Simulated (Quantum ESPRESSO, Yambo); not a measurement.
# Excitons of WSe2 on ever denser meshes, part 2 of 5

Aim: follow the lowest exciton of WSe2 as the mesh is refined.

Quantum ESPRESSO 7.5 and Yambo 5.3.0; PBE and many-body steps on it, plane waves. Known limits of the many-body steps: not at the basis limit; no spin-orbit coupling; bindings not settled in the k mesh.

So far. Step 4 (Screening and self-energy, 6×6×1 mesh, 102 bands …): The gap on the mesh goes from 1.54 eV to 2.45 eV, a correction of +0.90 eV. Step 5 (Empty states on the mesh, 6×6×1 mesh, 49 bands): On this mesh the gap is 1.543 eV.

## Step 7: Excitons

Light makes an electron and a hole together. The Bethe-Salpeter equation adds their screened attraction and their exchange, in a window of bands around the gap.

This step: Bethe-Salpeter equation on PBE with a scissors shift, plane waves, norm-conserving pseudopotentials.

The input, bse2.in:

```
optics
bss
bse
em1s
dipoles
rim_cut
rim_w
RandQpts= 3000000
RandGvec= 100 RL
CUTGeo= "slab z"
RandGvecW= 9 RL
Chimod= "HARTREE"
BSKmod= "SEX"
BSEmod= "resonant"
BSSmod= "d"
BSENGexx= 20 Ry
BSENGBlk= 4 Ry
% BSEQptR
 1 | 1 |
%
% BSEBands
 29 | 36 |
%
% BEnRange
 0 | 5 | eV
%
% BDmRange
 0.05 | 0.05 | eV
%
BEnSteps= 101
% BLongDir
 1 | 0 | 0 |
%
% BndsRnXs
 23 | 49 |
%
NGsBlkXs= 4 Ry
% LongDrXs
 1 | 1 | 0 |
%
% KfnQP_E
 0.903 | 1.0 | 1.0 |
%
WRbsWF
FFTGvecs= 47 Ry
```

Run with:

```console
OMP_NUM_THREADS=2 mpirun -n 4 yambo -F bse2.in -J bse2 -C bse2 > bse2.log
```

Log:

```text
 Yambo, version 5.3.0

 [02] CORE Variables Setup
 =========================

  [... cell, symmetries and grids as in the set-up ...]

  [02.05] Energies & Occupations
  ==============================

  [X] === General ===
  [X] Electronic Temperature                        :  0.000000  0.000000 [eV K]
  [X] Bosonic    Temperature                        :  0.000000  0.000000 [eV K]
  [X] Finite Temperature mode                       : no
  [X] El. density                                   :  0.40539E+24 [cm-3]
  [X] Fermi Level                                   :  2.367109 [eV]

  [X] === Gaps and Widths ===
  [X] Conduction Band Min                           :  1.543319 [eV]
  [X] Valence Band Max                              :  0.000000 [eV]
  [X] Filled Bands                                  :  31
  [X] Empty Bands                                   :   32   49
  [X] Direct Gap                                    :  1.543319 [eV]
  [X] Direct Gap localized at k                     :   7
  [X] Indirect Gap                                  :  1.543319 [eV]
  [X] Indirect Gap between kpts                     :   7   7
  [X] Last valence band width                       :  1.198490 [eV]
  [X] 1st conduction band width                     :  1.345356 [eV]

 [03] Transferred momenta grid and indexing
 ==========================================

 [BZ sampling] Q-grid is User defined and/or read from the database

 IBZ Q-points                                      :   7
 BZ  Q-points                                      :   36

 K/Q-points units:
 rlu = crystal or reduced units; cc = cartesian coordinates; iku = interal k-units

 Q [1]          [rlu]:  0.000000  0.000000  0.000000
 Q [2]          [rlu]: -0.22416E-16  0.16667       0.0000
 Q [3]          [rlu]: -0.44832E-16  0.33333       0.0000
 Q [4]          [rlu]:  0.67248E-16 -0.50000       0.0000
 Q [5]          [rlu]:  0.166667  0.166667  0.000000
 Q [6]          [rlu]:  0.166667  0.333333  0.000000
 Q [7]          [rlu]:  0.333333  0.333333  0.000000

  [03.01] X + BSE indexes
  =======================

   [03.01.01] Sigma indexes
   ========================

 [04] Coloumb potential Random Integration (RIM)
 ===============================================

 Performing RIM of v_slab

  [04.01] RIM initialization
  ==========================

  * Diagonal components only detected *

  8 x (sBL volume)        :  0.053409 [a.u.]
  sBZ random points       :  3000000
  Points outside the sBZ  :  24001124
  RL volume               :  0.240340 [a.u.]
  Integrated volume       :  0.240329 [a.u.]

  [04.02] RIM integrals
  =====================

  Gamma point sphere radius             :  0.045224 [a.u.]
  Points outside the sphere             :  2398760
  [Int_sBZ(q=0) 1/q^2]*(Vol_sBZ)^(-1/3) =:  7.600487
                                 should be <:  7.795600

  Summary of Coulomb integrals for non-metallic bands |Q|[au] RIM/Bare

  Q [1] 0.100000E-4 0.974971 * Q [2] 0.192604 1.056105
  Q [5] 0.333600 1.038510 * Q [3] 0.385209 1.031518
  Q [6] 0.509583 1.019478 * Q [4] 0.577813 1.015544
  Q [7] 0.667201 1.011493
  Non-periodic chartesian directions : none
  Optical renormalization            :  30.23562 [au]
  Polarizability dimension           : length

 [05] Coloumb potential CutOffslab
 =================================

 Cut directionsZ
 Slab Cutoff:Z
 Symmetry test passed : yes

 [06] External/Internal QP corrections
 =====================================

 [QP_apply] Action to be applied: USER defined scissor

  [06.01]  QP corrections report
  ==============================

  [K+QP] === General ===
  [K+QP] Electronic Temperature                     :  0.000000  0.000000 [eV K]
  [K+QP] Bosonic    Temperature                     :  0.000000  0.000000 [eV K]
  [K+QP] Finite Temperature mode                    : no
  [K+QP] El. density                                :  0.40539E+24 [cm-3]
  [K+QP] Fermi Level                                :  0.000000 [eV]

  [K+QP] === Gaps and Widths ===
[...]
[WARNING] [r,Vnl^pseudo] included in position and velocity dipoles.

  [WARNING] In case H contains other non local terms, these are neglected

 [08] Static Dielectric Matrix
 =============================

 [WR./bse2//ndb.em1s]------------------------------------------------------------
  Brillouin Zone Q/K grids (IBZ/BZ)                :    7   36    7   36
  RL vectors                                       :   5563 [WF]
  Coulomb cutoff potential                         : slab z
  Electronic Temperature                           :  0.000000 [K]
  Bosonic    Temperature                           :  0.000000 [K]
  Static diel. fun.  energies                      : Perdew, Burke & Ernzerhof(X)+Perdew, Burke & Ernzerhof(C)
  wavefunctions                                    : Perdew, Burke & Ernzerhof(X)+Perdew, Burke & Ernzerhof(C)
  Global Gauge                                     : length
  X matrix size                                    :  115
  X band range                                     :   23   49
  X e/h energy range                               : -1.000000 -1.000000 [eV]
  X Time ordering                                  : T
  X Hxc Kernel                                     : HARTREE
  X Drude frequency                                :  0.000000  0.000000
  X poles                                          :  100.0000 [o/o]
  RL vectors in the sum                            :   5563
  [r,Vnl] included                                 : yes
  Field direction                                  :  0.707107E-5  0.707107E-5   0.00000
  BZ energy Double Grid                            : no
  BZ energy DbGd points                            : 0
  BZ Q point size factor                           : -1.000000
  X Optical Averaged directions                    : none

 [09] Bethe Salpeter Equation driver
 ===================================

 [WARNING] Coulomb cutoff at q=0. Default/Suggested Lkind= bar

  [09.01] Bethe Salpeter Equation @q1
  ===================================

   [09.01.01] Transition pre-analysis @q1
   ======================================

   [09.01.02] Transition Groups build-up @q1
   =========================================

   [BSK] Transition groups (total):  14
   [BSK] Size (resonant):   540
   [BSK]         (total):   540
   [BSK] N. of matrices :  1

   [09.01.03] Loading Dipoles @q1
   ==============================

   [09.01.04] Independent Particles properties @q1
   ===============================================

   Optical renormalization       :  30.23562 [a.u.]
   Polarizability dimension      : length

   ==========================================================

   [BSE] Exchange components :  1597
   [BSE] Correlation components :   115   455

    [09.01.05.01] RIM-W interpolation
    =================================

    [WARNING] RIM-W works only for 2D semiconductors with slab cutoff
    Found compatible q grid: 2D
    q_min[ 1 ]:  0.16667      0.22969E-11   0.0000     [rlu]
     0.166667  0.083333  0.000000 [iku]
    q_min[ 2 ]:  0.22416E-16  0.16667       0.0000     [rlu]
     0.11586E-10  0.16667       0.0000     [iku]
    G-vectors :   9
    G-vectors loaded:   63
    Number of interpolated frequencies:  1

    Evaluating coefficients q = 0

    [09.01.05.02] RIM-W integrals
    =============================

    8 x (sBL volume)        :  0.053409 [a.u.]
    sBZ random points       :  3000000
    Points outside the sBZ  :  24001124
    RL volume               :  0.240340 [a.u.]
    Integrated volume       :  0.240329 [a.u.]

    [09.01.05.03] RIM integrals
    ===========================

    Comparison between head Wc = W - v averages: < Wc > [au] RIM-W/RIM

     < -Wc [Q = 1] > 0.423242E-1 0.659602E-4 * < -Wc [Q = 2] > 0.005496 0.005291
     < -Wc [Q = 3] > 0.954018E-3 0.935119E-3 * < -Wc [Q = 4] > 0.308328E-3 0.304778E-3
     < -Wc [Q = 5] > 0.001397 0.001363 * < -Wc [Q = 6] > 0.444717E-3 0.439592E-3
     < -Wc [Q = 7] > 0.201501E-3 0.199992E-3

    Comparison between head Wc = W - v averages: < Wc > [au] RIM-W/RIM

     < -Wc [G = 1,G`=0] > 0.423242E-1 0.659602E-4 * < -Wc [G = 2,G`=0] >-0.002668 0.000000
     < -Wc [G = 3,G`=0] >-0.002668 0.000000 * < -Wc [G = 4,G`=0] > 0.139616E-5  0.00000
     < -Wc [G = 5,G`=0] > 0.139616E-5  0.00000 * < -Wc [G = 6,G`=0] > 0.175811E-3  0.00000
     < -Wc [G = 7,G`=0] > 0.175811E-3  0.00000 * < -Wc [G = 8,G`=0] >-0.307950E-4  0.00000
     < -Wc [G = 9,G`=0] >-0.307950E-4  0.00000

    [09.01.05.04] Screened interaction header I/O
    =============================================

    [09.01.05.05] Main kernel loop
    ==============================

    [09.01.05.06] Wave-Function Phases
    ==================================

    [BSE] WF phases found       :  44.27083 [o/o]

   [09.01.06] BSE solver(s) @q1
   ============================

   [09.01.07] Diago Solver @q1
   ===========================

 [12] Game Over & Game summary
```

Numbers from this step:

| Quantity | Value |
| --- | --- |
| transitions in the window | 540 |
| direct gap of the transition levels | 2.446 eV |
| lowest state | 1.740 eV |
| first strong exciton (over a fiftieth of the strongest listed) | 1.740 eV |
| binding of the lowest state below the direct gap | 0.7067 eV |

The lowest state lies at 1.740 eV, 0.707 eV under the direct gap.

Lines within 3 meV are set at the lowest of them, and the highest group, which the list may cut short, is left out. Lines of the exciton spectrum (strongest = 100):

```
position (eV)  lines merged  strength, relative
        1.740             2                 100
        2.627             2                  21
        2.630             1                 0.0
        2.651             2                  82
        2.655             1                 0.9
        2.749             2                 5.0
        2.771             1                 0.0
        2.786             3                  19
        2.806             3                  31
        2.814             2                  41
        2.840             1                 0.0
        2.851             2                 0.0
        2.858             1                 0.0
```

Sheet polarisability (bohr); field along x; broadening 0.05 eV; transition window only. Limits: finite bands, cutoff and mesh; no spin-orbit coupling; exciton not shown settled in the k mesh. The Im polarisability of the sheet by photon energy; read off at these points:

```
photon energy (eV)    BSE  no electron-hole interaction
              0.00  0.106                        0.0630
              0.15  0.120                        0.0688
              0.25  0.131                        0.0732
              0.40  0.151                        0.0807
              0.55  0.177                        0.0896
              0.70  0.212                         0.100
              0.80  0.243                         0.109
              0.95  0.309                         0.124
              1.10  0.416                         0.143
              1.20  0.533                         0.159
              1.35  0.877                         0.189
              1.50   1.95                         0.232
              1.60   4.86                         0.271
              1.75   39.7                         0.358
              1.90   4.16                         0.514
              2.05   1.76                         0.853
              2.15   1.56                          1.38
              2.30   1.98                          4.65
              2.45   4.17                          42.2
              2.55   11.6                          8.34
              2.65   46.0                          2.87
              2.70   30.1                          2.10
              2.80   48.1                          1.50
              2.85   43.6                          1.40
              2.95   12.3                          1.46
              3.10   5.44                          2.22
              3.25   20.4                          6.27
              3.40   22.2                          30.7
              3.50   29.3                          45.9
              3.55   32.8                          58.9
              3.65   26.3                          13.0
              3.80   17.6                          4.18
              3.90   43.6                          4.23
              4.05   13.3                          19.2
              4.20   5.28                          24.6
              4.30   11.0                          24.5
              4.45   13.5                          12.4
              4.60   9.99                          18.3
              4.75   2.75                          40.6
              4.85   4.54                          11.3
              5.00   5.83                          11.0
```

## Step 8: Triplet (no exchange term)

bse3.in, as its differences from bse2.in of step 7:

```diff
@@ -15,3 +15,3 @@
 BSSmod= "d"
-BSENGexx= 20 Ry
+BSENGexx= 1 RL
 BSENGBlk= 4 Ry
```

Run with:

```console
OMP_NUM_THREADS=2 mpirun -n 4 yambo -F bse3.in -J bse3,bse2_W -C bse3 > bse3.log
```

Log:

```text
 Yambo, version 5.3.0

 [02] CORE Variables Setup
 =========================

  [... cell, symmetries and grids as in the set-up ...]

  [02.05] Energies & Occupations
  ==============================

  [X] === General ===
  [X] Electronic Temperature                        :  0.000000  0.000000 [eV K]
  [X] Bosonic    Temperature                        :  0.000000  0.000000 [eV K]
  [X] Finite Temperature mode                       : no
  [X] El. density                                   :  0.40539E+24 [cm-3]
  [X] Fermi Level                                   :  2.367109 [eV]

  [X] === Gaps and Widths ===
  [X] Conduction Band Min                           :  1.543319 [eV]
  [X] Valence Band Max                              :  0.000000 [eV]
  [X] Filled Bands                                  :  31
  [X] Empty Bands                                   :   32   49
  [X] Direct Gap                                    :  1.543319 [eV]
  [X] Direct Gap localized at k                     :   7
  [X] Indirect Gap                                  :  1.543319 [eV]
  [X] Indirect Gap between kpts                     :   7   7
  [X] Last valence band width                       :  1.198490 [eV]
  [X] 1st conduction band width                     :  1.345356 [eV]

 [03] Transferred momenta grid and indexing
 ==========================================

 IBZ Q-points                                      :   7
 BZ  Q-points                                      :   36

 K/Q-points units:
 rlu = crystal or reduced units; cc = cartesian coordinates; iku = interal k-units

 Q [1]          [rlu]:  0.000000  0.000000  0.000000
 Q [2]          [rlu]: -0.22416E-16  0.16667       0.0000
 Q [3]          [rlu]: -0.44832E-16  0.33333       0.0000
[...]

 [12] Game Over & Game summary
[key lines of the parts left out:]
```

The lowest triplet lies at 1.694 eV; without spin-orbit coupling triplets are dark, so no spectrum is read.

## Step 9: Empty states on the mesh, 9×9×1 mesh, 49 bands

This step: Quantum ESPRESSO 7.5; DFT, PBE, plane waves, norm-conserving pseudopotentials.

The input, pw.in:

```
&control
  calculation = 'nscf'
  prefix = 'x'
  outdir = 'o'
  pseudo_dir = 'pseudo'
/
&system
  ibrav = 0
  nat = 3
  ntyp = 2
  ecutwfc = 104.0
  nbnd = 49
  force_symmorphic = .true.
/
&electrons
  conv_thr = 1e-9
  electron_maxstep = 80
  diago_full_acc = .true.
  diago_thr_init = 5e-6
/
ATOMIC_SPECIES
  W 183.84 W.upf
  Se 78.971 Se.upf
CELL_PARAMETERS angstrom
  3.3222559207 -0.0000000002 0.0000000000
  -1.6611279602 2.8771580253 0.0000000000
  0.0000000000 0.0000000000 16.0000000000
ATOMIC_POSITIONS crystal
  W 0.3333333333 0.6666666667 0.5000000000
  Se 0.6666666667 0.3333333333 0.6049054918
  Se 0.6666666667 0.3333333333 0.3950945082
K_POINTS automatic
  9 9 1 0 0 0
```

Run with:

```console
OMP_NUM_THREADS=1 mpirun -n 8 pw.x -nk 4 -in pw.in > pw.out
```

Log:

```text
[banner, memory and clock lines left out]
Program PWSCF v.7.5 starts

     Atomic positions and unit cell read from directory:
     o/x.save/

     Message from routine setup:
     using ibrav=0 with symmetry is DISCOURAGED, use correct ibrav instead

     bravais-lattice index     =            0
     lattice parameter (alat)  =       6.2782  a.u.
     unit-cell volume          =    1032.0801 (a.u.)^3
     number of atoms/cell      =            3
     number of atomic types    =            2
     number of electrons       =        62.00
[...]
-205.5206-205.5206-145.0171-145.0171-145.0171-145.0171-144.9735-144.9735
[...]
16.5005

          k = 0.0000 0.2566 0.0000 ( 18476 PWs)   bands (ev):

  -205.5206-205.5206-145.0172-145.0172-145.0171-145.0171-144.9735-144.9735
[...]
4.7987   4.9652   6.1051   7.3401   7.9773   8.6067   9.8410  10.8643
    11.1433  11.5212  12.9093  13.7647  14.3359  14.7288  15.1183  15.8981
    15.9310

          k = 0.0000 0.3849 0.0000 ( 18462 PWs)   bands (ev):

     [... further k-points ...]

     highest occupied, lowest unoccupied level (ev):     2.3671    3.9104

     XML data file, pseudopotentials, collected wavefunctions
```

Elapsed: 11 s, on 8 MPI ranks; peak memory 0.86 GiB.

Numbers from this step:

```
gap                                                           : 1.543 eV
k of the valence top                                          : 0.3333, 0.3333, 0
k of the conduction bottom                                    : 0.3333, 0.3333, 0
least direct gap                                              : 1.543 eV
k points computed                                             : 12
lowest point of the top converged band, above the valence top : 12.55 eV
```

On this mesh the gap is 1.543 eV.

[end of part 2 of 5]

[Paths, hosts, dates, memory and timing lines, banners, echoed tables and standing remarks are left out of the program output.]

[Logs are printed without paths, hosts, clocks, repeated set-up lines and the standing remarks that a program may print on its own settings, such as how far it seeks lower states.]

[Runs of the session that timed out or met a known fault of the program may be left out.]

[Hosts, paths, dates, database ids (printed as entryN), source tags and the programs' standing remarks are cut or masked in the printed files.]
